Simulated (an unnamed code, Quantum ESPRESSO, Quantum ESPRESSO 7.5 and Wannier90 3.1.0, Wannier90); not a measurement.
# zigzag graphene ribbon, 6 chains, no spin: Wannier functions and conductance

Aim: a Wannier model and the conductance steps that follow from it, for this wire: zigzag graphene ribbon, 6 chains, no spin.

Main program and level: Quantum ESPRESSO 7.5 and Wannier90 3.1.0; plane-wave DFT, PBE, GBRV ultrasoft pseudopotentials.

**1. The starting structure**

The cell holds 14 atoms: 2 H and 12 C. Its edges and angles: a = 21.540 Å, b = 9.000 Å, c = 2.460 Å, α = 90.0°, β = 90.0°, γ = 90.0°. It derives from C. Vacuum lies along a and b. The structure's axis is c.

**2. Self-consistent run**

scf.in reads:

```
&control
  prefix = 'scf'
  outdir = './out'
  pseudo_dir = './pseudo'
  calculation = 'scf'
  tprnfor = .true.
/
&system
  ibrav = 0
  nat = 14
  ntyp = 2
  ecutwfc = 34
  ecutrho = 170
  occupations = 'smearing'
  smearing = 'mv'
  degauss = 0.005
/
&electrons
  conv_thr = 1e-07
  mixing_beta = 0.4
  electron_maxstep = 120
  mixing_mode = 'local-TF'
/
ATOMIC_SPECIES
  H   1.0080  h_pbe_v1.4.uspp.F.UPF
  C   12.0110  c_pbe_v1.2.uspp.F.UPF
CELL_PARAMETERS angstrom
  21.54000000000000 0.00000000000000 0.00000000000000
  0.00000000000000 9.00000000000000 0.00000000000000
  0.00000000000000 0.00000000000000 2.45951214674781
ATOMIC_POSITIONS crystal
  H   -0.314298979000 0.000000000000 0.000000000000
  C   -0.263695450000 0.000000000000 0.000000000000
  C   -0.131847725000 0.000000000000 0.000000000000
  C   -0.065923863000 0.000000000000 0.000000000000
  C   0.065923863000 0.000000000000 0.000000000000
  C   0.131847725000 0.000000000000 0.000000000000
  C   0.263695450000 0.000000000000 0.000000000000
  H   0.314298979000 0.000000000000 0.000000000000
  C   -0.230733519000 0.000000000000 0.499999970200
  C   -0.164809656000 0.000000000000 0.499999970200
  C   -0.032961931000 0.000000000000 0.499999970200
  C   0.032961931000 0.000000000000 0.499999970200
  C   0.164809656000 0.000000000000 0.499999970200
  C   0.230733519000 0.000000000000 0.499999970200
K_POINTS automatic
  1 1 28 0 0 0
```

Command:

```
> OMP_NUM_THREADS=1 mpirun -n 2 pw.x -nk 2 -in scf.in > scf.out
```

Output:

```text
Program PWSCF v.7.5 starts
[citation notice left out]

     Parallel version (MPI & OpenMP), running on       2 processor cores
     Number of MPI processes:                 2
     Threads/MPI process:                     1

     MPI processes distributed on     1 nodes
[...]
Current dimensions of program PWSCF are:
     Max number of different atomic species (ntypx) = 10
     Max number of k-points (npk) =  40000
     Max angular momentum in pseudopotentials (lmaxx) =  4
     Message from routine setup:
     using ibrav=0 with symmetry is DISCOURAGED, use correct ibrav instead

     K-points division:     npool     =       2
     Subspace diagonalization in iterative solution of the eigenvalue problem:
     a serial algorithm will be used

     G-vector sticks info
     --------------------
     sticks:   dense  smooth     PW     G-vecs:    dense   smooth      PW
     Sum        9379    7497   2335               120585    86281   14939

     Using Slab Decomposition

     bravais-lattice index     =            0
     lattice parameter (alat)  =      40.7047  a.u.
     unit-cell volume          =    3217.6128 (a.u.)^3
     number of atoms/cell      =           14
     number of atomic types    =            2
     number of electrons       =        50.00
     number of Kohn-Sham states=           30
     kinetic-energy cutoff     =      34.0000  Ry
     charge density cutoff     =     170.0000  Ry
     scf convergence threshold =      1.0E-07
     mixing beta               =       0.4000
     number of iterations used =            8  local-TF  mixing
     Exchange-correlation= SLA  PW   PBE  PBE
                           (   1   4   3   4   0   0   0)

     celldm(1)=  40.704701  celldm(2)=   0.000000  celldm(3)=   0.000000
     celldm(4)=   0.000000  celldm(5)=   0.000000  celldm(6)=   0.000000

     crystal axes: (cart. coord. in units of alat)
               a(1) = (   1.000000   0.000000   0.000000 )
               a(2) = (   0.000000   0.417827   0.000000 )
               a(3) = (   0.000000   0.000000   0.114183 )

     reciprocal axes: (cart. coord. in units 2 pi/alat)
               b(1) = (  1.000000  0.000000  0.000000 )
               b(2) = (  0.000000  2.393333  0.000000 )
               b(3) = (  0.000000  0.000000  8.757834 )

     PseudoPot. # 1 for H  read from file:
     ./pseudo/h_pbe_v1.4.uspp.F.UPF
     Pseudo is Ultrasoft, Zval =  1.0
     Generated by new atomic code, or converted to UPF format
     Using radial grid of  615 points,  2 beta functions with:
                l(1) =   0
                l(2) =   0
     Q(r) pseudized with  8 coefficients,  rinner =    0.700

     PseudoPot. # 2 for C  read from file:
     ./pseudo/c_pbe_v1.2.uspp.F.UPF
     Pseudo is Ultrasoft + core correction, Zval =  4.0
     Generated by new atomic code, or converted to UPF format
     Using radial grid of  721 points,  4 beta functions with:
                l(1) =   0
                l(2) =   0
                l(3) =   1
                l(4) =   1
     Q(r) pseudized with  8 coefficients,  rinner =    1.100   1.100   1.100

     atomic species   valence    mass     pseudopotential
     H                 1.00     1.00800     H ( 1.00)
     C                 4.00    12.01100     C ( 1.00)

      8 Sym. Ops., with inversion, found

   Cartesian axes

     site n.     atom                  positions (alat units)
         1        H      tau(   1) = (  -0.3142990   0.0000000   0.0000000  )
         2        C      tau(   2) = (  -0.2636954   0.0000000   0.0000000  )
         3        C      tau(   3) = (  -0.1318477   0.0000000   0.0000000  )
         4        C      tau(   4) = (  -0.0659239   0.0000000   0.0000000  )
         5        C      tau(   5) = (   0.0659239   0.0000000   0.0000000  )
         6        C      tau(   6) = (   0.1318477   0.0000000   0.0000000  )
         7        C      tau(   7) = (   0.2636954   0.0000000   0.0000000  )
         8        H      tau(   8) = (   0.3142990   0.0000000   0.0000000  )
         9        C      tau(   9) = (  -0.2307335   0.0000000   0.0570917  )
        10        C      tau(  10) = (  -0.1648097   0.0000000   0.0570917  )
        11        C      tau(  11) = (  -0.0329619   0.0000000   0.0570917  )
        12        C      tau(  12) = (   0.0329619   0.0000000   0.0570917  )
        13        C      tau(  13) = (   0.1648097   0.0000000   0.0570917  )
        14        C      tau(  14) = (   0.2307335   0.0000000   0.0570917  )

     number of k points=    15  Marzari-Vanderbilt smearing, width (Ry)=  0.0050
                       cart. coord. in units 2pi/alat
        k(    1) = (   0.0000000   0.0000000   0.0000000), wk =   0.0714286
        k(    2) = (   0.0000000   0.0000000   0.3127798), wk =   0.1428571
        k(    3) = (   0.0000000   0.0000000   0.6255596), wk =   0.1428571
        k(    4) = (   0.0000000   0.0000000   0.9383394), wk =   0.1428571
        k(    5) = (   0.0000000   0.0000000   1.2511192), wk =   0.1428571
        k(    6) = (   0.0000000   0.0000000   1.5638990), wk =   0.1428571
        k(    7) = (   0.0000000   0.0000000   1.8766788), wk =   0.1428571
        k(    8) = (   0.0000000   0.0000000   2.1894586), wk =   0.1428571
        k(    9) = (   0.0000000   0.0000000   2.5022384), wk =   0.1428571
        k(   10) = (   0.0000000   0.0000000   2.8150182), wk =   0.1428571
[...]
k(   15) = (   0.0000000   0.0000000  -4.3789172), wk =   0.0714286

     Dense  grid:   120585 G-vectors     FFT dimensions: ( 180,  72,  20)

     Smooth grid:    86281 G-vectors     FFT dimensions: ( 160,  64,  18)

     Estimated max dynamical RAM per process >     204.54 MB

     Estimated total dynamical RAM >     379.64 MB

     Initial potential from superposition of free atoms

     starting charge      49.9995, renormalised to      50.0000

     negative rho (up, down):  3.441E-05 0.000E+00
     Starting wfcs are   50 randomized atomic wfcs

     total cpu time spent up to now is        2.1 secs

     per-process dynamical memory:   127.0 Mb

     Self-consistent Calculation

     iteration #  1     ecut=    34.00 Ry     beta= 0.40
     Davidson diagonalization with overlap
     ethr =  1.00E-02,  avg # of iterations =  2.4

     total cpu time spent up to now is        6.6 secs

     total energy              =    -140.52770962 Ry
     estimated scf accuracy    <       1.39082750 Ry

     iteration #  2     ecut=    34.00 Ry     beta= 0.40
[...]
total energy              =    -140.08741164 Ry
     estimated scf accuracy    <       0.83730022 Ry

     iteration #  3     ecut=    34.00 Ry     beta= 0.40
[...]
total energy              =    -140.21073704 Ry
     estimated scf accuracy    <       0.10653054 Ry

     iteration #  4     ecut=    34.00 Ry     beta= 0.40
[...]
total energy              =    -140.16981276 Ry
     estimated scf accuracy    <       0.10865252 Ry

     iteration #  5     ecut=    34.00 Ry     beta= 0.40
[...]
total energy              =    -140.17318933 Ry
     estimated scf accuracy    <       0.02429798 Ry

     iteration #  6     ecut=    34.00 Ry     beta= 0.40
[...]
negative rho (up, down):  1.855E-07 0.000E+00

[...]
total energy              =    -140.17314830 Ry
     estimated scf accuracy    <       0.01270634 Ry

     iteration #  7     ecut=    34.00 Ry     beta= 0.40
[...]
negative rho (up, down):  3.816E-02 0.000E+00

[...]
total energy              =    -140.17318663 Ry
     estimated scf accuracy    <       0.00842607 Ry

     iteration #  8     ecut=    34.00 Ry     beta= 0.40
[...]
negative rho (up, down):  3.503E-02 0.000E+00

[...]
total energy              =    -140.17393093 Ry
     estimated scf accuracy    <       0.00188323 Ry

     iteration #  9     ecut=    34.00 Ry     beta= 0.40
[...]
negative rho (up, down):  2.017E-02 0.000E+00

[...]
total energy              =    -140.17328069 Ry
     estimated scf accuracy    <       0.00122002 Ry

     iteration # 10     ecut=    34.00 Ry     beta= 0.40
[...]
negative rho (up, down):  1.230E-02 0.000E+00

[...]
total energy              =    -140.17327129 Ry
     estimated scf accuracy    <       0.00027411 Ry

     iteration # 11     ecut=    34.00 Ry     beta= 0.40
[...]
negative rho (up, down):  2.045E-03 0.000E+00

[...]
total energy              =    -140.17305859 Ry
     estimated scf accuracy    <       0.00009041 Ry

     iteration # 12     ecut=    34.00 Ry     beta= 0.40
[...]
negative rho (up, down):  2.153E-03 0.000E+00

[...]
total energy              =    -140.17308968 Ry
     estimated scf accuracy    <       0.00001229 Ry

     iteration # 13     ecut=    34.00 Ry     beta= 0.40
[...]
negative rho (up, down):  8.563E-04 0.000E+00

[...]
total energy              =    -140.17306993 Ry
     estimated scf accuracy    <       0.00000579 Ry

     iteration # 14     ecut=    34.00 Ry     beta= 0.40
[...]
negative rho (up, down):  7.981E-04 0.000E+00

[...]
total energy              =    -140.17307087 Ry
     estimated scf accuracy    <       0.00000094 Ry

     iteration # 15     ecut=    34.00 Ry     beta= 0.40
[...]
negative rho (up, down):  7.227E-04 0.000E+00

[...]
total energy              =    -140.17307105 Ry
     estimated scf accuracy    <       0.00000047 Ry

     iteration # 16     ecut=    34.00 Ry     beta= 0.40
[...]
negative rho (up, down):  7.600E-04 0.000E+00

[...]
total energy              =    -140.17307114 Ry
     estimated scf accuracy    <       0.00000022 Ry

     iteration # 17     ecut=    34.00 Ry     beta= 0.40
[...]
negative rho (up, down):  7.178E-04 0.000E+00

[...]
End of self-consistent calculation

          k = 0.0000 0.0000 0.0000 ( 10813 PWs)   bands (ev):

   -20.8629 -20.4091 -19.6971 -18.7407 -17.5770 -16.3492 -14.0629 -12.5001
   -10.7098  -8.9449  -8.8978  -8.4302  -7.7421  -7.6322  -7.3066  -7.2155
    -6.6658  -6.5911  -5.9023  -5.8135  -5.4012  -5.1640  -4.8548  -4.6595
    -4.3125   0.7188   1.4817   1.7585   1.8414   1.9655

          k = 0.0000 0.0000 0.3128 ( 10813 PWs)   bands (ev):

   -20.8403 -20.3866 -19.6747 -18.7187 -17.5556 -16.3288 -14.0441 -12.4838
   -10.6980  -8.9178  -8.8940  -8.4034  -7.8435  -7.6057  -7.4055  -7.2326
    -6.7517  -6.5648  -6.0387  -5.7927  -5.3748  -5.2707  -4.8801  -4.7517
    -4.2854   0.7139   1.5108   1.7886   1.8706   1.9654

          k = 0.0000 0.0000 0.6256 ( 10825 PWs)   bands (ev):

   -20.7724 -20.3190 -19.6077 -18.6528 -17.4915 -16.2679 -13.9882 -12.4356
   -10.6636  -8.8866  -8.8365  -8.3228  -8.1340  -7.6868  -7.5261  -7.3235
    -6.9596  -6.4860  -6.3454  -5.8223  -5.5589  -5.2960  -5.0137  -4.9728
    -4.2043   0.6967   1.5979   1.8789   1.9578   1.9614

          k = 0.0000 0.0000 0.9383 ( 10801 PWs)   bands (ev):

   -20.6593 -20.2064 -19.4962 -18.5431 -17.3848 -16.1664 -13.8967 -12.3578
   -10.6117  -8.8942  -8.7015  -8.5790  -8.1889  -8.1050  -7.6307  -7.3938
    -7.1237  -6.7792  -6.3553  -5.9736  -5.9248  -5.3983  -5.1651  -5.1436
    -4.0694   0.6596   1.7422   1.9417   2.0294   2.1018

          k = 0.0000 0.0000 1.2511 ( 10807 PWs)   bands (ev):

   -20.5012 -20.0491 -19.3404 -18.3898 -17.2358 -16.0244 -13.7728 -12.2555
   -10.5544  -9.1333  -9.0050  -8.5485  -8.5131  -8.1293  -8.0023  -7.2882
    -7.2634  -7.2098  -6.4342  -6.1810  -6.1738  -5.7811  -5.3891  -4.9835
    -3.8816   0.5902   1.8875   1.9427   2.2405   2.3005

          k = 0.0000 0.0000 1.5639 ( 10813 PWs)   bands (ev):

   -20.2983 -19.8473 -19.1405 -18.1932 -17.0448 -15.8424 -13.6228 -12.1404
   -10.5276  -9.7447  -9.4328  -8.8237  -8.6882  -8.2722  -7.7719  -7.7639
    -7.5734  -6.9752  -6.7815  -6.6872  -6.0287  -5.9430  -5.7022  -4.7531
    -3.6420   0.4729   1.7762   2.1975   2.5126   2.5507

[...]
the Fermi energy is    -1.5208 ev

!    total energy              =    -140.17307121 Ry
     estimated scf accuracy    <       0.00000004 Ry
     smearing contrib. (-TS)   =      -0.00055418 Ry
     internal energy E=F+TS    =    -140.17251703 Ry

     The total energy is F=E-TS. E is the sum of the following terms:
     one-electron contribution =    -829.83906222 Ry
     hartree contribution      =     424.21656039 Ry
     xc contribution           =     -44.96971785 Ry
     ewald contribution        =     310.41970265 Ry

     convergence has been achieved in  17 iterations

     negative rho (up, down):  7.178E-04 0.000E+00

     Forces acting on atoms (cartesian axes, Ry/au):

     atom    1 type  1   force =    -0.00522770    0.00000000    0.00000000
     atom    2 type  2   force =     0.04359620    0.00000000   -0.00000000
     atom    3 type  2   force =    -0.01363572    0.00000000    0.00000000
     atom    4 type  2   force =     0.01096998   -0.00000000   -0.00000000
     atom    5 type  2   force =    -0.01096998    0.00000000   -0.00000000
     atom    6 type  2   force =     0.01363572    0.00000000    0.00000000
     atom    7 type  2   force =    -0.04359620    0.00000000   -0.00000000
     atom    8 type  1   force =     0.00522770    0.00000000    0.00000000
     atom    9 type  2   force =    -0.06664265    0.00000000    0.00000000
     atom   10 type  2   force =     0.02531288    0.00000000    0.00000000
     atom   11 type  2   force =    -0.00914050    0.00000000    0.00000000
     atom   12 type  2   force =     0.00914050    0.00000000    0.00000000
     atom   13 type  2   force =    -0.02531288   -0.00000000    0.00000000
     atom   14 type  2   force =     0.06664265    0.00000000    0.00000000

     Total force =     0.121653     Total SCF correction =     0.000313

[...]
=------------------------------------------------------------------------------=
   JOB DONE.
=------------------------------------------------------------------------------=
```

Run time: 69 s. Hardware: 2 MPI ranks of Arm Neoverse V2, shared host; peak memory 0.37 GiB.

Read from the output:

```
free energy  : -1907.1518 eV
Fermi energy : -1.521 eV
```

The program's own clock; routines nest. Time by routine:

| routine | wall time (s) | calls |
| --- | --- | --- |
| PWSCF | 68.27 | 1 |
| electrons | 65.38 | 1 |
| c_bands | 49.82 | 17 |
| cegterg | 47.88 | 136 |
| h_psi | 34.53 | 773 |
| fftw | 28.01 | 25442 |
| vloc_psi | 25.94 | 773 |
| sum_band | 7.74 | 17 |
| calbec | 5.97 | 941 |
| mix_rho | 5.65 | 17 |
| add_vuspsi | 4.3 | 773 |
| s_psi | 4.24 | 773 |
| h_psi:calbec | 4.15 | 773 |
| ffts | 2.97 | 1683 |

The run needed 17 iterations to bring the estimated error under 1e-07 Ry; the largest force on any atom, held or free, is 1.71 eV/Å.

**3. Full uniform mesh without symmetry**

Wannier90 needs the states on a whole uniform mesh, listed point by point, without symmetry.

nscf.in, as its differences from the input of step 2:

```diff
@@ -1,7 +1,6 @@
 &control
-  prefix = 'scf'
+  prefix = 'nscf'
   outdir = './out'
   pseudo_dir = './pseudo'
-  calculation = 'scf'
-  tprnfor = .true.
+  calculation = 'nscf'
 /
@@ -16,5 +15,8 @@
   degauss = 0.005
+  nosym = .true.
+  noinv = .true.
+  nbnd = 43
 /
 &electrons
-  conv_thr = 1e-07
+  conv_thr = 1e-09
   mixing_beta = 0.4
@@ -22,2 +24,3 @@
   mixing_mode = 'local-TF'
+  diago_full_acc = .true.
 /
@@ -45,3 +48,17 @@
   C   0.230733519000 0.000000000000 0.499999970200
-K_POINTS automatic
-  1 1 28 0 0 0
+K_POINTS crystal
+14
+  0.0000000000 0.0000000000 0.0000000000 0.0714285714
+  0.0000000000 0.0000000000 0.0714285714 0.0714285714
+  0.0000000000 0.0000000000 0.1428571429 0.0714285714
+  0.0000000000 0.0000000000 0.2142857143 0.0714285714
+  0.0000000000 0.0000000000 0.2857142857 0.0714285714
+  0.0000000000 0.0000000000 0.3571428571 0.0714285714
+  0.0000000000 0.0000000000 0.4285714286 0.0714285714
+  0.0000000000 0.0000000000 0.5000000000 0.0714285714
+  0.0000000000 0.0000000000 0.5714285714 0.0714285714
+  0.0000000000 0.0000000000 0.6428571429 0.0714285714
+  0.0000000000 0.0000000000 0.7142857143 0.0714285714
+  0.0000000000 0.0000000000 0.7857142857 0.0714285714
+  0.0000000000 0.0000000000 0.8571428571 0.0714285714
+  0.0000000000 0.0000000000 0.9285714286 0.0714285714
```

Command:

```
> cp -r out/scf.save out/nscf.save
> cp out/scf.xml out/nscf.xml
> OMP_NUM_THREADS=1 mpirun -n 2 pw.x -nk 1 -in nscf.in > nscf.out
```

Output:

```text
[banner, memory and clock lines left out]
Program PWSCF v.7.5 starts
[citation notice left out]

[...]
bravais-lattice index     =            0
     lattice parameter (alat)  =      40.7047  a.u.
     unit-cell volume          =    3217.6128 (a.u.)^3
     number of atoms/cell      =           14
     number of atomic types    =            2
     number of electrons       =        50.00
     number of Kohn-Sham states=           43
     kinetic-energy cutoff     =      34.0000  Ry
     charge density cutoff     =     170.0000  Ry
     Exchange-correlation= SLA  PW   PBE  PBE
                           (   1   4   3   4   0   0   0)

[...]
PseudoPot. # 1 for H  read from file:
     ./pseudo/h_pbe_v1.4.uspp.F.UPF
     Pseudo is Ultrasoft, Zval =  1.0
     Generated by new atomic code, or converted to UPF format
     Using radial grid of  615 points,  2 beta functions with:
                l(1) =   0
                l(2) =   0
     Q(r) pseudized with  8 coefficients,  rinner =    0.700

     PseudoPot. # 2 for C  read from file:
     ./pseudo/c_pbe_v1.2.uspp.F.UPF
     Pseudo is Ultrasoft + core correction, Zval =  4.0
     Generated by new atomic code, or converted to UPF format
     Using radial grid of  721 points,  4 beta functions with:
                l(1) =   0
                l(2) =   0
                l(3) =   1
                l(4) =   1
     Q(r) pseudized with  8 coefficients,  rinner =    1.100   1.100   1.100

     atomic species   valence    mass     pseudopotential
     H                 1.00     1.00800     H ( 1.00)
     C                 4.00    12.01100     C ( 1.00)

     No symmetry found

[...]
number of k points=    14  Marzari-Vanderbilt smearing, width (Ry)=  0.0050
[...]
Dense  grid:   120585 G-vectors     FFT dimensions: ( 180,  72,  20)

     Smooth grid:    86281 G-vectors     FFT dimensions: ( 160,  64,  18)

     The potential is recalculated from file :
     ./out/nscf.save/charge-density

     negative rho (up, down):  7.178E-04 0.000E+00
     Starting wfcs are   50 randomized atomic wfcs

     Band Structure Calculation
     Davidson diagonalization with overlap

     ethr =  2.00E-12,  avg # of iterations = 65.9

     End of band structure calculation

          k = 0.0000 0.0000 0.0000 ( 10813 PWs)   bands (ev):

   -20.8624 -20.4093 -19.6972 -18.7410 -17.5770 -16.3491 -14.0629 -12.5003
   -10.7098  -8.9444  -8.8979  -8.4304  -7.7416  -7.6324  -7.3066  -7.2155
    -6.6660  -6.5914  -5.9027  -5.8140  -5.4013  -5.1642  -4.8546  -4.6592
    -4.3123   0.7189   1.4805   1.7584   1.8405   1.9651   2.4363   2.7914
     3.0249   3.4315   3.6598   3.7089   3.7881   4.2433   4.3424   4.5094
     4.7640   4.8592   5.1777

          k = 0.0000 0.0000 0.6256 ( 10825 PWs)   bands (ev):

   -20.7718 -20.3191 -19.6079 -18.6531 -17.4916 -16.2678 -13.9882 -12.4358
   -10.6636  -8.8867  -8.8361  -8.3230  -8.1335  -7.6869  -7.5262  -7.3236
    -6.9598  -6.4863  -6.3458  -5.8228  -5.5591  -5.2960  -5.0134  -4.9726
    -4.2040   0.6968   1.5967   1.8787   1.9569   1.9611   2.5448   2.9151
     3.1085   3.5410   3.7770   3.7979   3.9046   4.2592   4.4586   4.6214
     4.8867   4.9744   5.2986

[...]
the Fermi energy is    -1.5194 ev
     (compare with:    -1.5208 eV, computed in scf)

[...]
```

The job ended after 52 s (2 MPI ranks; peak memory 0.18 GiB).

Read from the output:

```
Fermi energy : -1.519 eV
```

The program's own clock; routines nest. Time by routine:

```
     routine  wall time (s)  calls
       PWSCF          51.72      1
   electrons           51.4      1
     c_bands           51.4      1
     cegterg           49.7     54
       h_psi          29.76    990
    vloc_psi          22.61    990
        fftw          20.64  35770
  add_vuspsi           3.51    990
       s_psi           3.48    990
h_psi:calbec           3.46    990
      calbec           3.45    990
     cdiaghg           1.67    936
       g_psi           0.31    922
    init_run           0.21      1
```

(Continued in part 2 of 5.)

[Logs are printed without paths, hosts, clocks, repeated set-up lines and the standing remarks that a program may print on its own settings, such as how far it seeks lower states.]

[Hosts, paths, dates, database ids (printed as entryN), source tags and the programs' standing remarks are cut or masked in the printed files.]

[Maps of the electrostatic potential energy from the unnamed code leave out the sawtooth potential of an applied field or a dipole correction, so their vacuum need not be flat; planar profiles and work functions include it.]
